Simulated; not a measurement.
# Ab initio melt-quench of B22.5Ba6.7O60.7Si10.1 (178 atoms), part 3 of 6

Aim: cool B22.5Ba6.7O60.7Si10.1 (178 atoms) from the melt with forces from DFT, and see what structure freezes in.

Kohn-Sham DFT, PBE, PAW (set soft_2), plane waves.

The cell: 40 B, 12 Ba, 108 O and 18 Si. Only the Γ point is sampled, in a cell whose shortest periodic width is 13 Å. No spin–orbit coupling is included.

So far, density (g/cm³): step 5 (distances and neighbours late in the run) 3.35.

## 6. Quench from 2100 to 300 K

The set temperature is lowered linearly, to freeze the liquid.

Contents of input.yaml:

```yaml
crystal:
  lattice:
    - [12.8831, 0.0, 0.0]
    - [0.0, 12.8831, 0.0]
    - [0.0, 0.0, 12.8831]
  atoms:
    - { symbol: B, position: [0.84155, 0.20349, 0.66304] }
    - { symbol: B, position: [0.33444, 0.89149, 0.99049] }
    - { symbol: B, position: [0.72987, 0.68681, 0.1293] }
    - { symbol: B, position: [0.21343, 0.07627, 0.05689] }
    - { symbol: B, position: [0.71925, 0.77151, 0.63835] }
    - { symbol: B, position: [0.02033, 0.10502, 0.68642] }
    - { symbol: B, position: [0.5997, 0.39808, 0.82064] }
    - { symbol: B, position: [0.39912, 0.96901, 0.78753] }
    - { symbol: B, position: [0.31149, 0.78274, 0.44765] }
    - { symbol: B, position: [0.50659, 0.34165, 0.11751] }
    - { symbol: B, position: [0.49263, 0.15052, 0.21019] }
    - { symbol: B, position: [0.79016, 0.25681, 0.42829] }
    - { symbol: B, position: [0.96969, 0.60852, 0.84513] }
    - { symbol: B, position: [0.18309, 0.12521, 0.34798] }
    - { symbol: B, position: [0.0477, 0.15821, 0.50759] }
    - { symbol: B, position: [0.10264, 0.10464, 0.1954] }
    - { symbol: B, position: [0.72333, 0.43056, 0.2708] }
    - { symbol: B, position: [0.04868, 0.31666, 0.37899] }
    - { symbol: B, position: [0.46819, 0.90737, 0.49227] }
    - { symbol: B, position: [0.03737, 0.42329, 0.683] }
    - { symbol: B, position: [0.11338, 0.89354, 0.45559] }
    - { symbol: B, position: [0.69115, 0.12621, 0.14663] }
    - { symbol: B, position: [0.18582, 0.49103, 0.16112] }
    - { symbol: B, position: [0.95747, 0.25764, 0.21207] }
    - { symbol: B, position: [0.70086, 0.31988, 0.10208] }
    - { symbol: B, position: [0.83646, 0.85256, 0.31312] }
    - { symbol: B, position: [0.07321, 0.91567, 0.64101] }
    - { symbol: B, position: [0.43825, 0.38586, 0.36257] }
    - { symbol: B, position: [0.86692, 0.52104, 0.39599] }
    - { symbol: B, position: [0.88276, 0.38003, 0.06501] }
    - { symbol: B, position: [0.61506, 0.40587, 0.62248] }
    - { symbol: B, position: [0.36041, 0.02884, 0.17004] }
    [... 140 atom lines left out ...]
    - { symbol: Si, position: [0.20785, 0.56089, 0.75895] }
    - { symbol: Si, position: [0.70629, 0.89145, 0.44157] }
    - { symbol: Si, position: [0.21919, 0.87184, 0.1573] }
    - { symbol: Si, position: [0.86393, 0.04649, 0.41766] }
    - { symbol: Si, position: [0.0159, 0.54421, 0.0212] }
    - { symbol: Si, position: [0.77424, 0.90333, 0.80193] }
kpoints:
  mp_grid: { grid: [1, 1, 1] }
hamiltonian:
  xc: pbe
scf:
  occupations: { method: fermi_dirac, width: 0.181 }
output:
  forces: true
md:
  timestep: 1.5
  n_steps: 920
  ensemble: nvt_langevin
  temperature: 2100
  initial_velocities: maxwell_boltzmann
  seed: 9501
  temperature_schedule: [{ n_steps: 920, end_temperature: 300.0 }]
```

On the command line:

```sh
$ dft run input.yaml --threads 32 --pin off --max-ram 92160MiB --backend cuda --events-out ev --progress --plain --runs-dir out --max-vram 78GiB
```

Numbers of over 12 decimals in the logs are rounded to 6 here.

The program printed:

```text
[...]
Crystal: 178 atoms, lattice volume = 2138.263 Å³
Basis set: ecut = 420 eV, 41851 PW (Γ), exchange–correlation on 180×180×180 points (8 copies of the dense FFT grid, shifted against one another)
Bands: 678, of which v1, the nominal top of the filled ones, is band 480 counted from 1 (479 counted from 0)
Symmetry: 1 space group operations
k-points: 1
[...]
SCF iter   1: F=—  HF=-150481.333901 eV  |F-HF|=—  |Δ(HF+E_count)|=         —  Δρ=5.01e-3  dr2=8.47e-1  ethr=1.77e-3  ⟨swp⟩=8.0  Hψ=3377  notcnv=0  defer=57
[...]
SCF iter   2: F=—  HF=-150481.273031 eV  |F-HF|=—  |Δ(HF+E_count)|=   6.09e-2  Δρ=3.00e-3  dr2=2.04e-1  ethr=8.82e-5  ⟨swp⟩=2.0  Hψ=1141  notcnv=0  defer=57
[...]
SCF iter  11: F=-150481.239389 eV  HF=-150481.239389 eV  |F-HF|=1.36e-8  |Δ(HF+E_count)|=   2.46e-7  Δρ=2.06e-6  dr2=7.89e-8  ethr=1.04e-11  ⟨swp⟩=4.0  Hψ=2004  notcnv=0
SCF 1 converged in 11 iterations: F = -150481.239389 eV  dr2 = 7.89e-8
[...]
md step     0: t =     0.00 fs  T =  2088.2 K (target 2100.0 K)  F+E_penalty+E_count = -150481.23938904 eV  E_kin = 48.045942 eV  (11 SCF iters)
[... from here on, the SCF cycles and remarks between the steps are left out ...]
md step    60: t =    90.00 fs  T =  2008.0 K (target 1983.6 K)  F+E_penalty+E_count = -150481.57420208 eV  E_kin = 46.201585 eV  (11 SCF iters)
md step   130: t =   195.00 fs  T =  1986.7 K (target 1846.6 K)  F+E_penalty+E_count = -150484.57788498 eV  E_kin = 45.711578 eV  (11 SCF iters)
md step   200: t =   300.00 fs  T =  1743.7 K (target 1709.7 K)  F+E_penalty+E_count = -150493.84750653 eV  E_kin = 40.118612 eV  (11 SCF iters)
md step   270: t =   405.00 fs  T =  1618.7 K (target 1572.7 K)  F+E_penalty+E_count = -150497.84643598 eV  E_kin = 37.244332 eV  (11 SCF iters)
md step   340: t =   510.00 fs  T =  1484.9 K (target 1435.8 K)  F+E_penalty+E_count = -150497.80225705 eV  E_kin = 34.164077 eV  (11 SCF iters)
md step   410: t =   615.00 fs  T =  1537.6 K (target 1298.8 K)  F+E_penalty+E_count = -150506.27964864 eV  E_kin = 35.376983 eV  (10 SCF iters)
md step   480: t =   720.00 fs  T =  1474.8 K (target 1161.8 K)  F+E_penalty+E_count = -150508.23427720 eV  E_kin = 33.932138 eV  (10 SCF iters)
md step   550: t =   825.00 fs  T =  1201.3 K (target 1024.9 K)  F+E_penalty+E_count = -150514.02796676 eV  E_kin = 27.639219 eV  (10 SCF iters)
md step   620: t =   930.00 fs  T =  1095.5 K (target 887.9 K)  F+E_penalty+E_count = -150517.35315457 eV  E_kin = 25.206227 eV  (10 SCF iters)
md step   690: t =  1035.00 fs  T =   866.1 K (target 751.0 K)  F+E_penalty+E_count = -150520.44546017 eV  E_kin = 19.927743 eV  (10 SCF iters)
md step   730: t =  1095.00 fs  T =   846.1 K (target 672.7 K)  F+E_penalty+E_count = -150523.73917168 eV  E_kin = 19.466518 eV  (9 SCF iters)
md step   740: t =  1110.00 fs  T =   815.5 K (target 653.2 K)  F+E_penalty+E_count = -150523.53199888 eV  E_kin = 18.763466 eV  (9 SCF iters)
md step   750: t =  1125.00 fs  T =   785.9 K (target 633.6 K)  F+E_penalty+E_count = -150524.43379831 eV  E_kin = 18.082686 eV  (9 SCF iters)
md step   760: t =  1140.00 fs  T =   773.5 K (target 614.0 K)  F+E_penalty+E_count = -150524.25683326 eV  E_kin = 17.797594 eV  (10 SCF iters)
md step   770: t =  1155.00 fs  T =   823.9 K (target 594.5 K)  F+E_penalty+E_count = -150526.95453328 eV  E_kin = 18.956029 eV  (10 SCF iters)
md step   780: t =  1170.00 fs  T =   731.7 K (target 574.9 K)  F+E_penalty+E_count = -150525.82042970 eV  E_kin = 16.834844 eV  (9 SCF iters)
md step   790: t =  1185.00 fs  T =   682.8 K (target 555.3 K)  F+E_penalty+E_count = -150527.05013255 eV  E_kin = 15.709586 eV  (10 SCF iters)
md step   800: t =  1200.00 fs  T =   671.6 K (target 535.8 K)  F+E_penalty+E_count = -150527.94324230 eV  E_kin = 15.451888 eV  (10 SCF iters)
md step   810: t =  1215.00 fs  T =   653.5 K (target 516.2 K)  F+E_penalty+E_count = -150528.80892105 eV  E_kin = 15.036637 eV  (10 SCF iters)
md step   820: t =  1230.00 fs  T =   604.7 K (target 496.6 K)  F+E_penalty+E_count = -150528.75267482 eV  E_kin = 13.914020 eV  (9 SCF iters)
md step   830: t =  1245.00 fs  T =   559.5 K (target 477.1 K)  F+E_penalty+E_count = -150527.90372973 eV  E_kin = 12.872042 eV  (9 SCF iters)
md step   840: t =  1260.00 fs  T =   608.6 K (target 457.5 K)  F+E_penalty+E_count = -150529.88181742 eV  E_kin = 14.002258 eV  (9 SCF iters)
md step   850: t =  1275.00 fs  T =   564.8 K (target 437.9 K)  F+E_penalty+E_count = -150530.14417951 eV  E_kin = 12.994312 eV  (9 SCF iters)
md step   860: t =  1290.00 fs  T =   517.9 K (target 418.4 K)  F+E_penalty+E_count = -150530.21983827 eV  E_kin = 11.916901 eV  (10 SCF iters)
md step   870: t =  1305.00 fs  T =   550.0 K (target 398.8 K)  F+E_penalty+E_count = -150530.93277233 eV  E_kin = 12.653927 eV  (9 SCF iters)
md step   880: t =  1320.00 fs  T =   509.8 K (target 379.2 K)  F+E_penalty+E_count = -150530.16406482 eV  E_kin = 11.730577 eV  (9 SCF iters)
md step   890: t =  1335.00 fs  T =   568.9 K (target 359.7 K)  F+E_penalty+E_count = -150532.01878560 eV  E_kin = 13.089909 eV  (9 SCF iters)
md step   900: t =  1350.00 fs  T =   515.0 K (target 340.1 K)  F+E_penalty+E_count = -150532.00731222 eV  E_kin = 11.848158 eV  (9 SCF iters)
md step   910: t =  1365.00 fs  T =   437.1 K (target 320.5 K)  F+E_penalty+E_count = -150532.43135893 eV  E_kin = 10.056027 eV  (9 SCF iters)
md step   919: t =  1378.50 fs  T =   426.9 K (target 302.9 K)  F+E_penalty+E_count = -150533.51376774 eV  E_kin = 9.821519 eV  (7 SCF iters)
md step   920: t =  1380.00 fs  T =   414.9 K (target 301.0 K)  F+E_penalty+E_count = -150533.49793468 eV  E_kin = 9.545776 eV  (9 SCF iters)
SCF converged after 9 iterations
Free energy (F): -150533.497935 eV
[...]
Internal energy: -150533.497813 eV  (E = F + TS)
E sigma→0 (E₀):  -150533.497874 eV
Entropy (-TS):   -0.000122 eV (-0.001 meV/atom)
Fermi energy:    7.135560 eV
[...]
--- Forces (eV/Å), atoms counted from 1 ---
[... 178 lines of forces left out ...]
  max |Σ_I F_I| component: 1.08e-4 eV/Å
--- MD trajectory: 920 steps, t = 0.0 → 1380.0 fs ---
[...]
```

Wall time 9.8 min (1 × NVIDIA GB200 with 32 threads of Arm Neoverse V2, shared host); peak memory 1.6 GiB.

That memory is the host's.

The trajectory, sampled:

| time (fs) | T (K) | potential (meV/atom) |
| --- | --- | --- |
| 0.0 | 2088 | 0.0 |
| 90.0 | 2008 | -1.9 |
| 195.0 | 1987 | -18.8 |
| 285.0 | 1747 | -68.6 |
| 375.0 | 1519 | -78.6 |
| 459.0 | 1767 | -101.2 |
| 555.0 | 1597 | -138.7 |
| 645.0 | 1381 | -117.0 |
| 735.0 | 1244 | -139.3 |
| 825.0 | 1201 | -184.2 |
| 919.5 | 1067 | -196.0 |
| 1005.0 | 931 | -206.3 |
| 1095.0 | 846 | -238.8 |
| 1185.0 | 683 | -257.4 |
| 1290.0 | 518 | -275.2 |
| 1380.0 | 415 | -293.6 |

Mean square displacement at the end: B 1.1 Å², Ba 1.1 Å², O 1.2 Å², Si 0.58 Å².

Potential energy along the quench, in blocks of steps:

```csv
from (ps),to (ps),mean T (K),"potential energy (meV/atom, from the first step)"
0.00,0.09,2095,1.9
0.10,0.20,2045,-14.0
0.21,0.30,1882,-52.2
0.32,0.41,1596,-79.5
0.42,0.49,1657,-91.1
0.51,0.60,1508,-119.5
0.61,0.70,1406,-130.6
0.72,0.81,1293,-167.5
0.82,0.92,1121,-184.1
0.92,1.00,1022,-205.9
1.02,1.11,834,-228.4
1.12,1.20,745,-251.9
1.22,1.29,585,-269.9
1.30,1.38,499,-284.3
```

The set temperature runs from 2100 K to 300 K at 1304 K/ps. The potential energy falls by 286 meV/atom from the first block (2095 K) to the last (499 K); harmonic vibrations alone would give 206 meV/atom, and the rest comes from structural change and anharmonicity.

## 7. Held at 300 K

A hold at room temperature samples the structure of the quenched cell.

Contents of input.yaml:

```yaml
crystal:
  lattice:
    - [12.8831, 0.0, 0.0]
    - [0.0, 12.8831, 0.0]
    - [0.0, 0.0, 12.8831]
  atoms:
    - { symbol: B, position: [0.86233, 0.20846, 0.72762] }
    - { symbol: B, position: [0.27658, 0.78159, 0.01938] }
    - { symbol: B, position: [0.76195, 0.83769, 0.14497] }
    - { symbol: B, position: [0.19019, 0.0601, 0.06926] }
    - { symbol: B, position: [0.70341, 0.72743, 0.66875] }
    - { symbol: B, position: [0.99297, 0.05691, 0.73992] }
    - { symbol: B, position: [0.62064, 0.3671, 0.85602] }
    - { symbol: B, position: [0.3922, 0.99593, 0.79008] }
    - { symbol: B, position: [0.33855, 0.73997, 0.48282] }
    - { symbol: B, position: [0.52376, 0.38016, 0.15681] }
    - { symbol: B, position: [0.47943, 0.09179, 0.26872] }
    - { symbol: B, position: [0.83503, 0.24949, 0.43862] }
    - { symbol: B, position: [0.99648, 0.59774, 0.94898] }
    - { symbol: B, position: [0.16599, 0.07825, 0.42377] }
    - { symbol: B, position: [0.00874, 0.06677, 0.55118] }
    - { symbol: B, position: [0.16603, 0.20951, 0.28058] }
    - { symbol: B, position: [0.75549, 0.48554, 0.28406] }
    - { symbol: B, position: [0.0723, 0.34718, 0.38414] }
    - { symbol: B, position: [0.47608, 0.87925, 0.51343] }
    - { symbol: B, position: [0.00156, 0.36977, 0.71532] }
    - { symbol: B, position: [0.03728, 0.829, 0.57097] }
    - { symbol: B, position: [0.6721, 0.13077, 0.14963] }
    - { symbol: B, position: [0.19548, 0.48611, 0.20129] }
    - { symbol: B, position: [0.98377, 0.28732, 0.23273] }
    - { symbol: B, position: [0.65623, 0.31556, 0.04398] }
    - { symbol: B, position: [0.85561, 0.84225, 0.35303] }
    - { symbol: B, position: [0.07877, 0.88897, 0.73904] }
    - { symbol: B, position: [0.4525, 0.39335, 0.41308] }
    - { symbol: B, position: [0.86922, 0.53452, 0.41975] }
    - { symbol: B, position: [0.82943, 0.37431, 0.1381] }
    - { symbol: B, position: [0.68873, 0.30045, 0.68407] }
    - { symbol: B, position: [0.35339, 0.02142, 0.14815] }
    [... 140 atom lines left out ...]
    - { symbol: Si, position: [0.19712, 0.62661, 0.87741] }
    - { symbol: Si, position: [0.6866, 0.84768, 0.48049] }
    - { symbol: Si, position: [0.20085, 0.87701, 0.20077] }
    - { symbol: Si, position: [0.82259, 0.02234, 0.45499] }
    - { symbol: Si, position: [0.02614, 0.48136, 0.10235] }
    - { symbol: Si, position: [0.74869, 0.87999, 0.83094] }
kpoints:
  mp_grid: { grid: [1, 1, 1] }
hamiltonian:
  xc: pbe
scf:
  occupations: { method: fermi_dirac, width: 0.05 }
output:
  forces: true
md:
  timestep: 1.5
  n_steps: 990
  ensemble: nvt_nose_hoover
  temperature: 300
  initial_velocities: maxwell_boltzmann
  seed: 7063
```

The program printed:

```text
[...]
Crystal: 178 atoms, lattice volume = 2138.263 Å³
Basis set: ecut = 420 eV, 41851 PW (Γ), exchange–correlation on 180×180×180 points (8 copies of the dense FFT grid, shifted against one another)
Bands: 658, of which v1, the nominal top of the filled ones, is band 480 counted from 1 (479 counted from 0)
Symmetry: 1 space group operations
k-points: 1
[...]
SCF iter   1: F=—  HF=-150533.484903 eV  |F-HF|=—  |Δ(HF+E_count)|=         —  Δρ=3.24e-3  dr2=2.41e-1  ethr=1.77e-3  ⟨swp⟩=7.0  Hψ=3206  notcnv=0  defer=122
[...]
SCF iter   2: F=—  HF=-150533.491946 eV  |F-HF|=—  |Δ(HF+E_count)|=   7.04e-3  Δρ=1.75e-3  dr2=6.13e-2  ethr=2.51e-5  ⟨swp⟩=2.0  Hψ=1126  notcnv=0  defer=169
[...]
SCF iter  10: F=-150533.498250 eV  HF=-150533.498250 eV  |F-HF|=1.98e-8  |Δ(HF+E_count)|=   1.29e-7  Δρ=1.80e-6  dr2=5.71e-8  ethr=1.04e-11  ⟨swp⟩=4.0  Hψ=1924  notcnv=0
SCF 1 converged in 10 iterations: F = -150533.498250 eV  dr2 = 5.71e-8
[...]
md step     0: t =     0.00 fs  T =   300.0 K  F+E_penalty+E_count = -150533.49825017 eV  E_kin = 6.863706 eV  conserved = -150526.63454423 eV  (10 SCF iters)
[... from here on, the SCF cycles and remarks between the steps are left out ...]
md step    90: t =   135.00 fs  T =   326.6 K  F+E_penalty+E_count = -150535.86262151 eV  E_kin = 7.472367 eV  conserved = -150526.65023133 eV  (9 SCF iters)
md step   190: t =   285.00 fs  T =   316.6 K  F+E_penalty+E_count = -150537.15680207 eV  E_kin = 7.243217 eV  conserved = -150526.67858299 eV  (9 SCF iters)
md step   290: t =   435.00 fs  T =   288.1 K  F+E_penalty+E_count = -150537.21201514 eV  E_kin = 6.590685 eV  conserved = -150526.67364680 eV  (9 SCF iters)
md step   390: t =   585.00 fs  T =   308.9 K  F+E_penalty+E_count = -150536.90373813 eV  E_kin = 7.067117 eV  conserved = -150526.67057076 eV  (9 SCF iters)
md step   490: t =   735.00 fs  T =   311.6 K  F+E_penalty+E_count = -150536.34866373 eV  E_kin = 7.129528 eV  conserved = -150526.66670828 eV  (9 SCF iters)
md step   590: t =   885.00 fs  T =   299.9 K  F+E_penalty+E_count = -150536.98252423 eV  E_kin = 6.862130 eV  conserved = -150526.66468505 eV  (9 SCF iters)
md step   690: t =  1035.00 fs  T =   299.4 K  F+E_penalty+E_count = -150537.73205865 eV  E_kin = 6.851034 eV  conserved = -150526.67677712 eV  (9 SCF iters)
md step   790: t =  1185.00 fs  T =   295.2 K  F+E_penalty+E_count = -150537.33811115 eV  E_kin = 6.753780 eV  conserved = -150526.67359093 eV  (9 SCF iters)
md step   890: t =  1335.00 fs  T =   272.6 K  F+E_penalty+E_count = -150536.57224443 eV  E_kin = 6.236317 eV  conserved = -150526.66574044 eV  (9 SCF iters)
md step   980: t =  1470.00 fs  T =   333.7 K  F+E_penalty+E_count = -150537.08822624 eV  E_kin = 7.635542 eV  conserved = -150526.66454999 eV  (9 SCF iters)
md step   989: t =  1483.50 fs  T =   309.8 K  F+E_penalty+E_count = -150536.47299654 eV  E_kin = 7.088507 eV  conserved = -150526.66537936 eV  (5 SCF iters)
md step   990: t =  1485.00 fs  T =   309.1 K  F+E_penalty+E_count = -150536.44894250 eV  E_kin = 7.071339 eV  conserved = -150526.66508997 eV  (9 SCF iters)
SCF converged after 9 iterations
Free energy (F): -150536.448942 eV
[...]
Internal energy: -150536.448942 eV  (E = F + TS)
E sigma→0 (E₀):  -150536.448942 eV
Fermi energy:    7.355103 eV
[...]
--- Forces (eV/Å), atoms counted from 1 ---
[... 178 lines of forces left out ...]
  max |Σ_I F_I| component: 5.46e-5 eV/Å
--- MD trajectory: 990 steps, t = 0.0 → 1485.0 fs ---
[...]
conserved energy: peak-to-peak 5.247e-2 eV (2.948e-4 eV/atom) over 1485.0 fs
```

It took 7.3 min on 1 × NVIDIA GB200 with 32 threads; peak memory 1.3 GiB.

That memory is the host's.

The trajectory, sampled:

```
time (fs)  T (K)  potential (meV/atom)  conserved (meV/atom)
      0.0    300                   0.0                  0.00
    105.0    335                 -12.4                 -0.12
    195.0    310                 -14.6                 -0.15
    300.0    309                 -20.3                 -0.22
    390.0    298                 -21.6                 -0.21
    495.0    285                 -19.8                 -0.21
    600.0    287                 -15.5                 -0.18
    690.0    282                 -12.4                 -0.17
    795.0    307                 -16.2                 -0.19
    885.0    300                 -19.6                 -0.17
    990.0    299                 -23.8                 -0.26
   1095.0    294                 -22.4                 -0.22
   1185.0    295                 -21.6                 -0.22
   1290.0    304                 -21.9                 -0.22
   1380.0    306                 -20.5                 -0.23
   1485.0    309                 -16.6                 -0.17
```

Mean square displacement from the first frame to the last: B 0.10 Å², Ba 0.21 Å², O 0.16 Å², Si 0.057 Å².

Mean square displacement against time lag:

| time lag (fs) | B (Å²) | Ba (Å²) | O (Å²) | Si (Å²) |
| --- | --- | --- | --- | --- |
| 2 | 1.6e-4 | 1.3e-5 | 1.1e-4 | 6.3e-5 |
| 32 | 0.0162 | 0.00530 | 0.0237 | 0.0112 |
| 63 | 0.0279 | 0.0192 | 0.0482 | 0.0201 |
| 124 | 0.0468 | 0.0551 | 0.0768 | 0.0348 |
| 154 | 0.0503 | 0.0704 | 0.0826 | 0.0384 |
| 186 | 0.0531 | 0.0825 | 0.0850 | 0.0411 |
| 218 | 0.0549 | 0.0905 | 0.0856 | 0.0425 |
| 248 | 0.0567 | 0.0954 | 0.0872 | 0.0430 |
| 309 | 0.0616 | 0.102 | 0.0931 | 0.0445 |
| 340 | 0.0659 | 0.106 | 0.0986 | 0.0463 |
| 372 | 0.0703 | 0.108 | 0.105 | 0.0490 |
| 402 | 0.0728 | 0.110 | 0.109 | 0.0503 |
| 434 | 0.0734 | 0.110 | 0.111 | 0.0505 |
| 495 | 0.0731 | 0.109 | 0.112 | 0.0499 |
| 525 | 0.0749 | 0.108 | 0.113 | 0.0503 |
| 556 | 0.0759 | 0.107 | 0.114 | 0.0512 |
| 588 | 0.0778 | 0.106 | 0.116 | 0.0522 |
| 618 | 0.0788 | 0.104 | 0.118 | 0.0533 |
| 680 | 0.0777 | 0.100 | 0.119 | 0.0539 |
| 711 | 0.0775 | 0.0982 | 0.120 | 0.0535 |
| 742 | 0.0794 | 0.0968 | 0.122 | 0.0536 |

The vibrational density of states has structure finer than the step of the table below, so its rows give means over 50 cm⁻¹, whole bins alone (the curve runs from 0 to 1486 cm⁻¹). Peaks (cm⁻¹: height): B 673.0: 0.324, 855.3: 0.226, 953.4: 0.188, 1402.1: 0.293; Ba 84.1: 0.56; O 126.2: 1.07, 602.9: 0.577, 855.3: 0.456, 1079.6: 0.437; Si 126.2: 0.0975, 406.6: 0.167, 743.1: 0.0957, 855.3: 0.216.

From 793 steps of 1.5 fs, resolution about 28 cm-1. Vibrational density of states against wavenumber; means over each step; values in 1e-3 per cm⁻¹:

| wavenumber (cm⁻¹) | B | Ba | O | Si |
| --- | --- | --- | --- | --- |
| 50 | 0.0519 | 0.411 | 0.321 | 0.0566 |
| 100 | 0.120 | 0.497 | 0.832 | 0.0904 |
| 150 | 0.125 | 0.183 | 0.943 | 0.0783 |
| 200 | 0.0989 | 0.0487 | 0.881 | 0.0747 |
| 250 | 0.0742 | 0.0312 | 0.740 | 0.0657 |
| 300 | 0.0728 | 0.0109 | 0.770 | 0.0777 |
| 350 | 0.0789 | 0.00389 | 0.709 | 0.102 |
| 400 | 0.0944 | 0.00325 | 0.747 | 0.155 |
| 450 | 0.105 | 0.00185 | 0.645 | 0.136 |
| 500 | 0.112 | 8.9e-4 | 0.526 | 0.0923 |
| 550 | 0.141 | 8.9e-4 | 0.454 | 0.0816 |
| 600 | 0.197 | 4.4e-4 | 0.529 | 0.0836 |
| 650 | 0.297 | 3.4e-4 | 0.382 | 0.0653 |
| 700 | 0.267 | 2.5e-4 | 0.322 | 0.0812 |
| 750 | 0.153 | 1.8e-4 | 0.297 | 0.0881 |
| 800 | 0.103 | 9.0e-5 | 0.214 | 0.0821 |
| 850 | 0.192 | 1.6e-4 | 0.392 | 0.182 |
| 900 | 0.163 | 9.3e-5 | 0.280 | 0.112 |
| 950 | 0.174 | 1.0e-4 | 0.279 | 0.0694 |
| 1000 | 0.144 | 1.1e-4 | 0.316 | 0.0724 |
| 1050 | 0.0966 | 6.9e-5 | 0.371 | 0.0730 |
| 1100 | 0.0696 | 5.8e-5 | 0.363 | 0.0614 |
| 1150 | 0.0840 | 3.6e-5 | 0.166 | 0.0180 |
| 1200 | 0.139 | 3.7e-5 | 0.136 | 0.0132 |
| 1250 | 0.158 | 2.1e-5 | 0.0954 | 0.00309 |
| 1300 | 0.208 | 3.0e-5 | 0.120 | 0.00228 |
| 1350 | 0.213 | 2.2e-5 | 0.111 | 0.00208 |
| 1400 | 0.281 | 3.4e-5 | 0.136 | 0.00230 |
| 1450 | 0.190 | 2.7e-5 | 0.0977 | 0.00141 |

Over the second half of 1485 fs the temperature averages 301 K with swings of 15 K r.m.s. The conserved energy stays within 0.29 meV/atom, peak to peak. From first frame to last Ba has the largest mean square displacement, 0.21 Å² at the end; the farthest move is 1.01 Å. The most distinct maxima of the vibrational density of states (B) lie at 126, 673, 855, 953 and 1402 cm⁻¹, the highest at 673 cm⁻¹. The count of bonds goes from 316 in the first frame to 310 in the last, by one set of cutoffs: 17 pairs passed out of them and 11 came within. The run spans 1.49 ps, too short for its means to be equilibrium values.

(Continued in part 4 of 6.)

[Logs are printed without paths, hosts, clocks, repeated set-up lines and the standing remarks that a program may print on its own settings, such as how far it seeks lower states.]

[Hosts, paths, dates, database ids (printed as entryN), source tags and the programs' standing remarks are cut or masked in the printed files.]
